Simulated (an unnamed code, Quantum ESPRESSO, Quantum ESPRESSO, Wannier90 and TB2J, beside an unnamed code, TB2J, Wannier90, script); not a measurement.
## TB2J couplings of free-standing square Os monolayer, spacing 2.74 A against the force theorem without a model

Aim: the exchange couplings of free-standing square Os monolayer, spacing 2.74 A from a Wannier model by TB2J, checked against a sum over the plane-wave states themselves.

Calculated with Quantum ESPRESSO, Wannier90 and TB2J, beside the unnamed code; PBE, plane waves, collinear spins.

This account leaves out most program logs.

In doubt: couplings from runs with rigid moments are approximate, which would bear on exchange couplings and what follows from them.

### Step 1. The starting structure

The cell holds 1 atom: 1 Os. Cell: a = 2.740 Å, b = 2.740 Å, c = 14.000 Å, α = 90.0°, β = 90.0°, γ = 90.0°. model lattice. Vacuum lies along c.

Coordinates:

```cif
data_structure
_symmetry_space_group_name_H-M 'P 1'
_symmetry_Int_Tables_number 1
_cell_length_a 2.7400
_cell_length_b 2.7400
_cell_length_c 14.0000
_cell_angle_alpha 90.000
_cell_angle_beta 90.000
_cell_angle_gamma 90.000
_cell_volume 105.11
loop_
_atom_site_label
_atom_site_type_symbol
_atom_site_fract_x
_atom_site_fract_y
_atom_site_fract_z
_atom_site_occupancy
Os1 Os 0.00000 0.00000 0.50000 1
```

 

### Step 2. Collinear state

Isotropic couplings come from the two spin channels of a collinear state, so this run has no spin–orbit coupling. It also sets the energy scale for the windows.

Starting order: parallel moments.

File scf.in:

```
&control
  calculation = 'scf', prefix = 'w', outdir = './tmp', pseudo_dir = './pseudo'
/
&system
  ibrav = 0, nat = 1, ntyp = 1
  ecutwfc = 76
  occupations = 'smearing', smearing = 'fd', degauss = 0.003675
  nbnd = 16
  nspin = 2
  starting_magnetization(1) = 0.094
/
&electrons
  conv_thr = 1e-09, mixing_beta = 0.2, mixing_mode = 'plain', electron_maxstep = 100
/
CELL_PARAMETERS angstrom
 2.74000000 0.00000000 0.00000000
 0.00000000 2.74000000 0.00000000
 0.00000000 0.00000000 14.00000000
ATOMIC_SPECIES
 Os 1.0 Os.upf
ATOMIC_POSITIONS crystal
 Os 0.00000000 0.00000000 0.50000000
K_POINTS automatic
 8 8 1 0 0 0
```

Started as:

```
$ OMP_NUM_THREADS=1 mpirun -n 2 pw.x -nk 2 -in scf.in > scf.out
```

The job ended (2 MPI ranks of Arm Neoverse V2, shared host).

Numbers from this step:

```yaml
fermi_energy: -1.405 eV
magnetization: 0.74 μB
absolute_magnetization: 0.74 μB
```

Spin moment in the sphere by atom:

| atom | spin moment in the sphere (μB) |
| --- | --- |
| Os1 | 0.567 |

The run ends ferromagnetic, in the typed pattern.

### Step 3. States on the Wannier mesh

This interface needs every point of a uniform mesh, without symmetry, and many empty states for the outer window.

File nscf.in:

```
&control
  calculation = 'nscf', prefix = 'w', outdir = './tmp', pseudo_dir = './pseudo', verbosity = 'low'
/
&system
  ibrav = 0, nat = 1, ntyp = 1
  ecutwfc = 76
  occupations = 'smearing', smearing = 'fd', degauss = 0.003675
  nbnd = 45
  nspin = 2
  starting_magnetization(1) = 0.094
  nosym = .true., noinv = .true.
/
&electrons
  conv_thr = 1e-09, mixing_beta = 0.2, mixing_mode = 'plain', electron_maxstep = 100, diago_full_acc = .true.
/
CELL_PARAMETERS angstrom
 2.74000000 0.00000000 0.00000000
 0.00000000 2.74000000 0.00000000
 0.00000000 0.00000000 14.00000000
ATOMIC_SPECIES
 Os 1.0 Os.upf
ATOMIC_POSITIONS crystal
 Os 0.00000000 0.00000000 0.50000000
K_POINTS crystal
25
 0.0000000000 0.0000000000 0.0000000000 0.04000000
 0.0000000000 0.2000000000 0.0000000000 0.04000000
 0.0000000000 0.4000000000 0.0000000000 0.04000000
 ... (the rest of the uniform mesh)
```

Started as:

```
$ OMP_NUM_THREADS=1 mpirun -n 2 pw.x -nk 2 -in nscf.in > nscf.out
```

### Step 4. The interface to Wannier90, spin up

Overlaps and projections are written for Wannier90; the same call with spin_component = 'down' serves the other channel.

File pw2wan.in:

```
&inputpp
  outdir = './tmp', prefix = 'w', seedname = 'w_up'
  write_mmn = .true., write_amn = .true., spin_component = 'up'
/
```

Started as:

```
$ OMP_NUM_THREADS=1 mpirun -n 2 pw2wannier90.x -in pw2wan.in > pw2wannier90_up.out
```

### Step 5. Wannier90, spin up

The subspace is chosen for smoothness across the zone with the frozen states kept; with no localisation steps the functions are the projections of the trial orbitals on that subspace.

File w_up.win:

```
num_wann = 9
num_bands = 41
exclude_bands = 1-4
dis_win_max = 26.9
dis_froz_max = 1.59
dis_num_iter = 100
dis_conv_tol = 1e-7
dis_mix_ratio = 0.8
num_iter = 0
conv_tol = 1e-6
conv_window = 4
num_print_cycles = 50
guiding_centres = true
write_hr = true
write_xyz = true
begin projections
f=0.000000,0.000000,0.500000:s;p;d
end projections
begin unit_cell_cart
ang
 2.74000000 0.00000000 0.00000000
 0.00000000 2.74000000 0.00000000
 0.00000000 0.00000000 14.00000000
end unit_cell_cart
begin atoms_frac
Os 0.00000000 0.00000000 0.50000000
end atoms_frac
mp_grid = 5 5 1
begin kpoints
 0.0000000000 0.0000000000 0.0000000000
 0.0000000000 0.2000000000 0.0000000000
 0.0000000000 0.4000000000 0.0000000000
 ... (the rest of the uniform mesh)
end kpoints
```

Started as:

```
$ OMP_NUM_THREADS=1 mpirun -n 2 wannier90.x w_up > wannier90_up.out
```

Numbers from this step:

```
gauge-invariant spread : 9.163 Å²
diagonal spread        : 0 Å²
off-diagonal spread    : 5.638 Å²
total spread           : 14.80 Å²
```

Interpolated by postw90 (geninterp) along a path through the zone, the model misses the run's bands near the Fermi energy by 26 meV r.m.s. (119 meV at most).

### Step 6. Wannier90, spin down

w_dn.win is the same file as w_up.win; the overlaps are those of the other spin channel.

Started as:

```
$ OMP_NUM_THREADS=1 mpirun -n 2 wannier90.x w_dn > wannier90_dn.out
```

Read from the output:

* gauge-invariant spread: 9.251 Å²
* diagonal spread: 0 Å²
* off-diagonal spread: 5.699 Å²
* total spread: 14.95 Å²

Interpolated by postw90 (geninterp) along a path through the zone, the model misses the run's bands near the Fermi energy by 24 meV r.m.s. (100 meV at most).

### Step 7. Couplings by TB2J, mesh 5×5×1

TB2J builds Green's functions from the two spin models and rotates the on-site exchange splitting of each magnetic atom.

Started as:

```
$ OMP_NUM_THREADS=1 wann2J.py --posfile POSCAR --efermi -1.4053 --kmesh 5 5 1 --elements Os --prefix_up w_up --prefix_down w_dn --emin -7.2 --nz 60 --rcut 8 --np 1 --output_path TB2J_results > tb2j.out
```

Hardware: 1 MPI rank.

exchange.out, its first lines:

```text
==========================================================================================
Information:
Exchange parameters generated by TB2J 0.9.22
 Input from collinear Wannier90 data.
 Tight binding data from ./.
 Prefix of wannier function files:w_up and w_dn.
Warning: Please check if the noise level of Wannier function Hamiltonian to make sure it is much smaller than the exchange values.

Wannier90 WS interpolation: global ndegen Wigner-Seitz weights (scheme 1).

==========================================================================================
Cell (Angstrom):
2.74000000  0.00000000  0.00000000
0.00000000  2.74000000  0.00000000
0.00000000  0.00000000  14.00000000

==========================================================================================
Atoms:
(Note: charge and magmoms only count the wannier functions.)
Atom number        x             y             z       w_charge  w_magmom
Os1             0.00000000    0.00000000    7.00000000    8.1427    0.9447
Total                                                     8.1427    0.9447

==========================================================================================
Orbitals used in decomposition:
The name of the orbitals for the decomposition:
Os1 : ['orb_1', 'orb_2', 'orb_3', 'orb_4', 'orb_5', 'orb_6', 'orb_7', 'orb_8', 'orb_9']

==========================================================================================
Exchange:
    i      j          R        J_iso(meV)          vector          distance(A)
----------------------------------------------------------------------------------------
   Os1   Os1   ( -1,   0,   0)  5.1553   (-2.740,  0.000,  0.000)  2.740
J_iso:  5.1553
Combined J tensor (meV) [J = Jiso*I + DMI_antisymmetric + Jani_symmetric]:
[[5.155 0.    0.   ]
 [0.    5.155 0.   ]
 [0.    0.    5.155]]
----------------------------------------------------------------------------------------
   Os1   Os1   (  0,  -1,   0)  5.1553   ( 0.000, -2.740,  0.000)  2.740
J_iso:  5.1553
Combined J tensor (meV) [J = Jiso*I + DMI_antisymmetric + Jani_symmetric]:
[[5.155 0.    0.   ]
 [0.    5.155 0.   ]
 [0.    0.    5.155]]
----------------------------------------------------------------------------------------
   Os1   Os1   (  0,   1,   0)  5.1553   ( 0.000,  2.740,  0.000)  2.740
J_iso:  5.1553
Combined J tensor (meV) [J = Jiso*I + DMI_antisymmetric + Jani_symmetric]:
[[5.155 0.    0.   ]
 [0.    5.155 0.   ]
 [0.    0.    5.155]]
----------------------------------------------------------------------------------------
   Os1   Os1   (  1,   0,   0)  5.1553   ( 2.740,  0.000,  0.000)  2.740
J_iso:  5.1553
Combined J tensor (meV) [J = Jiso*I + DMI_antisymmetric + Jani_symmetric]:
[[5.155 0.    0.   ]
 [0.    5.155 0.   ]
 [0.    0.    5.155]]
----------------------------------------------------------------------------------------
```

### Step 8. Couplings by TB2J, mesh 9×9×1

A finer mesh tests the convergence of the sums.

Started as:

```
$ OMP_NUM_THREADS=1 wann2J.py --posfile POSCAR --efermi -1.4053 --kmesh 9 9 1 --elements Os --prefix_up w_up --prefix_down w_dn --emin -7.2 --nz 60 --rcut 8 --np 1 --output_path TB2J_results > tb2j.out
```

From the coarser to the finer mesh the mean of the nearest shell goes from 5.16 to 3.95 meV, so these sums are not converged.

### Step 9. The force theorem without a model

The same theorem can be summed over the plane-wave states with the whole exchange field, which needs no model and serves as the reference.

File input.yaml:

```yaml
crystal:
  lattice:
    - [2.74, 0.0, 0.0]
    - [0.0, 2.74, 0.0]
    - [0.0, 0.0, 14.0]
  atoms:
    - { symbol: Os, position: [0.0, 0.0, 0.5], spin: 1.0 }
magnetization:
  spin_polarized: true
kpoints:
  mp_grid: { grid: [8, 8, 1] }
scf:
  occupations: { method: fermi_dirac, width: 0.1 }
  max_iter: 120
hamiltonian:
  xc: pbe
output:
  eigenstates:
    nscf_kmesh: { grid: [9, 9, 1] }
    top_band: c24
    exchange_couplings: { magnetic: [{ species: Os }], moments: rigid }
```

Started as:

```
$ dft run input.yaml --threads 2 --pin off --max-ram 5120MiB --backend cpu --events-out ev --progress --plain --runs-dir out
```

Wall time 4.1 s (2 threads); peak memory 0.35 GiB.

Both sets by shell (meV; means, or a range where the pairs of a shell differ clearly):

| pair | distance (Å) | pairs | TB2J | without a model |
| --- | --- | --- | --- | --- |
| Os-Os | 2.740 | 4 | 3.95 | 4.17 |
| Os-Os | 3.875 | 4 | -2.02 | -1.64 |
| Os-Os | 5.480 | 4 | -0.824 | -1.23 |
| Os-Os | 6.127 | 8 | -0.0746 | 0.113 |

### Step 10. What came out

```yaml
j_of_os_os_at_2p740_a_tb2j: 3.95 meV
j_of_os_os_at_2p740_a_without_a_model: 4.17 meV
r_m_s_difference_over_the_listed_pairs: 14 % of the reference
```

For the strongest shell of the reference, Os-Os at 2.740 Å, TB2J gives 3.95 meV and the sum without a model 4.17 meV; over all listed pairs the two differ by 14 % of the reference (r.m.s.). The two sets lie close, but the TB2J sum isn't converged in the mesh. TB2J takes the on-site part of the exchange splitting and leaves out spin-dependent hoppings, so its couplings hang on the Wannier functions. The reference is free of that choice, but its convergence in the mesh wasn't tested. Potentials (norm-conserving and PAW), meshes and smearings (0.05 and 0.1 eV) differ too, and the largest site moments are 0.57 and 0.61 μB. Both rotate rigid moments at a frozen potential, which can miss size and sign. The typed state was kept; it was not shown to be the lowest, and a real sample may order otherwise.

[Logs and program files are shortened in this print: banners, set-up blocks, solver, clock and traceback lines can be left out without a mark of their own.]

[Logs are printed without paths, hosts, clocks, repeated set-up lines and the standing remarks that a program may print on its own settings, such as how far it seeks lower states.]

[Hosts, paths, dates, database ids (printed as entryN), source tags and the programs' standing remarks are cut or masked in the printed files.]

[Where a cell is said to come from a database of computed structures, the database is the Materials Project.]

[Lattice constants of own cells that a recipe calls measured were typed without a cited source.]

[This study's Quantum ESPRESSO runs used version 7.5.]
